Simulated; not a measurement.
Two G0W0 runs on ZnGaAsSe (zincblende [110] superlattice) (Pmn2_1).

The structure was built from a prototype and need not be the compound's stable phase.

```cif
data_structure
_symmetry_space_group_name_H-M 'P 1'
_symmetry_Int_Tables_number 1
_cell_length_a 3.9475
_cell_length_b 5.5869
_cell_length_c 7.9127
_cell_angle_alpha 90.001
_cell_angle_beta 90.000
_cell_angle_gamma 90.000
_cell_volume 174.51
loop_
_atom_site_label
_atom_site_type_symbol
_atom_site_fract_x
_atom_site_fract_y
_atom_site_fract_z
_atom_site_occupancy
Zn1 Zn 0.00000 0.00237 0.11959 1
Se2 Se 0.50000 0.25716 0.12689 1
Zn3 Zn 0.50000 0.50245 0.38100 1
Se4 Se 0.00000 0.75718 0.37373 1
Ga5 Ga 0.00000 0.99706 0.63388 1
As6 As 0.50000 0.24341 0.62079 1
Ga7 Ga 0.50000 0.49701 0.86677 1
As8 As 0.00000 0.74337 0.87979 1
```

The structure was relaxed with LDA. The runs that relaxed it are not among those shown.

The first (start LDA, 4×4×2 mesh, 338 empty bands, screening to 90 eV, PAW set soft_1 files; 4 threads of Arm Neoverse V1, shared host) gave, on its mesh: starting gap 0.78 eV, G0W0 gap 1.76 eV, RPA ε∞ (mean) 22.72, 8.3 min.

The second gave: starting gap 0.78 eV, G0W0 gap 1.93 eV, RPA ε∞ (mean) 23.47, 82 s.

What was changed in the input? Choose among start, files, mesh, bands and cutoff, frequency model or another key.

Changed: empty bands from 338 to 85 and screening cutoff (eV) from 90.0 to 36. The starting gap stayed, which rules out the functional and points to the GW step. Other changes could give like numbers; this is the one that was made.

Limits: not at the basis limit; no spin-orbit coupling; coarse k mesh.

[Paths, hosts, dates, memory and timing lines, banners, echoed tables and standing remarks are left out of the program output.]

[Logs are printed without paths, hosts, clocks, repeated set-up lines and the standing remarks that a program may print on its own settings, such as how far it seeks lower states.]

[Runs of the session that timed out or met a known fault of the program may be left out.]

[Cells called generated may have been cut or substituted from an entry of the Crystallography Open Database or the Materials Project.]

[Hosts, paths, dates, database ids (printed as entryN), source tags and the programs' standing remarks are cut or masked in the printed files.]
